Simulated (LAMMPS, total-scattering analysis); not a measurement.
## From input file to S(Q): (Na0.62,Li0.19,K0.19)Br

Aim: a model of (Na0.62,Li0.19,K0.19)Br on cooling, with the X-ray and neutron patterns it would give.

Method: classical molecular dynamics (LAMMPS) with the embedded-ion method for alkali halides (Zhou, file ffield.eim of the LAMMPS distribution). Composition: Na 30.8, Li 9.5, K 9.7, Br 50.0 atom %; 600 atoms.

## The run

The step of 2 fs has to resolve the fastest vibration, that of the lightest atoms and stiffest bonds. The random start is relaxed with capped moves and melted at fixed volume, so that it is forgotten as far as a few ps allow. The hottest part of the cooling also runs at fixed volume, because an open network can foam at zero pressure; below that the barostat finds the density.

The input, in.lmp:

```
# melt and quench of (Na0.62,Li0.19,K0.19)Br
units metal
atom_style charge
boundary p p p
region box block 0 28.2541 0 28.2541 0 28.2541
create_box 4 box
mass 1 22.9898   # Na
mass 2 6.9400   # Li
mass 3 39.0983   # K
mass 4 79.9040   # Br
create_atoms 1 random 185 5138 NULL overlap 2.2 maxtry 2000
create_atoms 2 random 57 5145 NULL overlap 2.2 maxtry 2000
create_atoms 3 random 58 5152 NULL overlap 2.2 maxtry 2000
create_atoms 4 random 300 5159 NULL overlap 2.2 maxtry 2000
set type 1 charge 1
set type 2 charge 1
set type 3 charge 1
set type 4 charge -1
pair_style eim
pair_coeff * * Na Li K Br ffield.eim Na Li K Br
neigh_modify delay 0 every 1 check yes
thermo_style custom step time temp pe press density
thermo_modify norm yes
timestep 0.002
thermo 100
minimize 1e-4 1e-4 200 2000
reset_timestep 0
velocity all create 1800 5139 mom yes dist gaussian
fix lim all nve/limit 0.05
fix lan all langevin 1800 1800 0.2 5140 zero yes
thermo 500
run 1000 post no
unfix lim
unfix lan
thermo 1333
fix md all nvt temp 1800 1800 0.2
run 4000 post no
unfix md
thermo 500
fix md all nvt temp 1800 1700 0.2
run 1000 post no
unfix md
thermo 100
fix md all npt temp 1700 1600 0.2 iso 0 0 2
run 500 post no
unfix md
thermo 1250
fix md all npt temp 1600 1600 0.2 iso 0 0 2
run 2500 post no
unfix md
print "== production at 1600 K"
dump d all custom 200 s0.traj id type xu yu zu
dump_modify d sort id format float %.3f
thermo 100
fix md all npt temp 1600 1600 0.2 iso 0 0 2
run 4000 post no
unfix md
undump d
[... 1 more blocks of the same form, at 1200 K ...]
thermo 200
fix md all npt temp 1200 1000 0.2 iso 0 0 2
run 1000 post no
unfix md
thermo 1250
fix md all npt temp 1000 1000 0.2 iso 0 0 2
run 2500 post no
unfix md
print "== production at 1000 K"
dump d all custom 200 s2.traj id type xu yu zu
dump_modify d sort id format float %.3f
thermo 100
fix md all npt temp 1000 1000 0.2 iso 0 0 2
run 4000 post no
unfix md
undump d
```

```console
$ lmp -in in.lmp -log none -nocite
```

```text
[a thinned log: between the lines shown up to 5 are left out unmarked, longer gaps are marked]
LAMMPS (22 Jul 2025 - Update 4)
Created orthogonal box = (0 0 0) to (28.2541 28.2541 28.2541)
Created 185 atoms
Created 57 atoms
Created 58 atoms
Created 300 atoms
   Step          Time           Temp          PotEng         Press         Density
         0   0              0              18.360568      4578144.4      2.2739167
       100   0.2            0             -2.2474476     -32087.632      2.2739167
       200   0.4            0             -2.3737642     -31923.498      2.2739167
Loop time of 0.697046 s on 1 MPI rank(s) for 200 steps with 600 atoms
Minimization stats:
  Stopping criterion = max iterations
  Energy initial, next-to-last, final =
  Iterations, force evaluations = 200 244
[... 7 lines left out ...]
      1333   2.666          1859.3798     -2.2087286     -18570.724      2.2739167
[... 7 lines left out ...]
      6000   12             1726.4565     -2.2906229     -9949.3677      2.2739167
[... 7 lines left out ...]
      6500   13             1567.1565     -2.3524886      1877.2862      2.4591055
[... 7 lines left out ...]
== production at 1600 K (one thermo line in eight is kept)
[... 15 lines left out ...]
     15000   30             1163.1708     -2.4851099     -609.09416      2.6720959
[... 6 lines left out ...]
== production at 1200 K (one thermo line in eight is kept)
   Step          Time           Temp          PotEng         Press         Density
[... 7 lines left out ...]
   Step          Time           Temp          PotEng         Press         Density
[... 11 lines left out ...]
     25000   50             1017.6896     -2.5289322     -2176.6772      2.7225148
Loop time of 4.6552 s on 1 MPI rank(s) for 2500 steps with 600 atoms
== production at 1000 K (one thermo line in eight is kept)
   Step          Time           Temp          PotEng         Press         Density
     25000   50             1017.6896     -2.5289322     -2176.6772      2.7225148
     25800   51.6           967.90753     -2.5293269     -1279.502       2.7334668
     26600   53.2           986.94777     -2.5449994      992.94653      2.73383
     27400   54.8           992.1355      -2.5425921      221.78798      2.7341754
     28200   56.4           996.99751     -2.5288495      2278.2238      2.7485779
     29000   58             1017.4671     -2.5341841      6912.4372      2.7665509
Loop time of 7.75441 s on 1 MPI rank(s) for 4000 steps with 600 atoms
```

Time and hardware: 58 s on 1 thread of Intel(R) Xeon(R) Platinum 8488C (Sapphire Rapids) (shared host), peak memory 0.1 GiB.

## Analysis

The totals are in Faber–Ziman form. Below 4 Å⁻¹ the partials are summed on the cell's own reciprocal vectors (from 0.23 Å⁻¹) and folded with a Gaussian of σ = 0.07 Å⁻¹; above it they are transforms of g(r) out to 13.5 Å, tapered over the last 40 %. X-rays take neutral-atom form factors, neutrons coherent lengths (Na 3.63, Li -1.93, K 3.67, Br 6.79 fm). Absorption by Li is ignored. G(r) = 4πrρ₀[g(r) − 1] carries the resolution of a Lorch-windowed transform up to 20 Å⁻¹. The patterns are simulated, not measured. The embedded-ion model was fitted to crystals and melts far too high, so its liquids freeze or slow down where the real salt flows. Each stop is averaged over 20 or 21 frames.

```
T (K)    state  density (g/cm³)  first clear X-ray maximum (Å⁻¹)  its height (X-ray)  first clear neutron maximum (Å⁻¹)  its height (neutron)  Li–Br (Å)  Br around Li  Na–Br (Å)      held  D over the elements, rough (10⁻⁹ m²/s)
 1600  viscous            2.573                             1.77                1.88                               1.80                  1.59       2.69          4.27       2.81  pressure                            0.42 to 0.77
 1200  viscous            2.694                             1.79                2.12                               1.81                  1.76       2.70          4.33       2.81  pressure                           0.097 to 0.22
 1000    rigid            2.735                             1.78                2.14                               1.81                  1.75       2.69          4.31       2.86  pressure                                       -
```

X-ray S(Q):

```csv
Q (Å⁻¹),1600 K,1200 K,1000 K
0.8,-0.24,-0.25,-0.26
1.1,-0.22,-0.23,-0.24
1.4,-0.03,-0.09,-0.10
1.7,1.72,1.76,1.82
2.0,1.31,1.28,1.33
2.3,1.08,1.02,1.00
2.6,0.87,0.92,0.89
2.9,0.89,0.87,0.90
3.2,1.33,1.27,1.30
3.5,0.97,1.21,1.10
3.8,0.75,0.71,0.68
4.1,0.89,0.86,0.84
4.4,1.03,1.05,1.05
4.7,1.14,1.15,1.17
5.0,1.09,1.12,1.13
5.3,0.95,0.94,0.93
5.6,0.91,0.88,0.86
5.9,0.98,0.97,0.98
6.2,1.05,1.06,1.07
6.5,1.03,1.05,1.04
6.8,1.00,0.99,0.99
7.1,0.97,0.96,0.96
7.4,0.97,0.96,0.97
7.7,1.02,1.02,1.02
8.0,1.04,1.05,1.06
8.3,1.02,1.02,1.02
8.6,0.98,0.97,0.97
8.9,0.97,0.97,0.96
```

At 1000 K the maxima of S(Q), Q in Å⁻¹ (height), are X-ray: 1.78 (2.14), 3.33 (1.36), 4.79 (1.18), 6.26 (1.07); neutron: 1.81 (1.75), 3.34 (1.27), 4.71 (1.20), 6.30 (1.07). Its shells:

```
 pair  first peak (Å)  g there  first minimum (Å)  g there                    neighbours  X-ray weight (f = Z)  neutron weight
Li–Br            2.69     11.7               3.48     0.16  4.3 Br per Li, 0.8 Li per Br                  0.02           -0.06
Na–Br            2.86      4.6               4.18     0.25  5.9 Br per Na, 3.6 Na per Br                  0.22            0.35
 K–Br            3.29     10.9               4.26     0.15    6.6 Br per K, 1.3 K per Br                  0.12            0.11
Li–Li            3.35      5.2               4.52     0.93                           1.9                  0.00            0.00
Na–Li            3.51      2.8               4.54     0.88  1.5 Li per Na, 4.9 Na per Li                  0.00           -0.02
Na–Na            3.84      3.0               4.96     0.71                           5.7                  0.02            0.06
 Li–K            4.11      1.9               5.38     0.51    1.6 K per Li, 1.6 Li per K                  0.00           -0.01
Br–Br            4.27      3.1               5.70     0.61                          12.6                  0.58            0.52
  K–K            4.41      2.6               5.70     0.86                           2.6                  0.01            0.01
 Na–K            4.44      2.1               5.18     0.72    1.7 K per Na, 5.4 Na per K                  0.02            0.04
```

Bonded neighbours (only these pairs count: cutoffs Na–Br 4.18 Å, Li–Br 3.48 Å, K–Br 4.26 Å): Na: 4 0.9 %, 5 19 %, 6 72 %, 7 8.0 %; Li: 4 69 %, 5 30 %, 6 0.9 %; K: 5 2.6 %, 6 50 %, 7 41 %, 8 6.9 %; Br: 1 1.5 %, 2 2.8 %, 3 5.2 %, 4 9.1 %, 5 17 %, 6 31 %, 7 25 %, 8 7.1 %, 9 0.9 %. Br–Na–Br peak at 86°, Br–Li–Br peak at 100° and Br–K–Br peak at 80°. These counts come from 4 frames.

The tapered transform alone would put 1.87 at the X-ray maximum of 1.78 Å⁻¹, where the reciprocal vectors give 2.14: a cut in r lowers sharp peaks, which is why the direct sum is used there.

**Reading.** From 1600 to 1000 K the sample goes from a slowly flowing liquid to rigid on the time of the run, and the density goes from 2.573 to 2.735 g/cm³. The first Li–Br shell holds 4.3 Br at 2.69 Å. The first Na–Br shell holds 5.9 Br at 2.86 Å. Anions around each cation, with the position of the first peak: K 6.6 (K–Br 3.29 Å, to 4.26 Å), Na 5.9 (Na–Br 2.86 Å, to 4.18 Å) and Li 4.3 (Li–Br 2.69 Å, to 3.48 Å). The weights that differ most between the probes (X-ray, neutron): Na–Br 0.22 and 0.35, Li–Br 0.02 and -0.06 and Br–Br 0.58 and 0.52. That the sample is rigid at 1000 K speaks of this model, density and window of 8.4 ps; the real substance may well flow.

[Logs are printed without paths, hosts, clocks, repeated set-up lines and the standing remarks that a program may print on its own settings, such as how far it seeks lower states.]
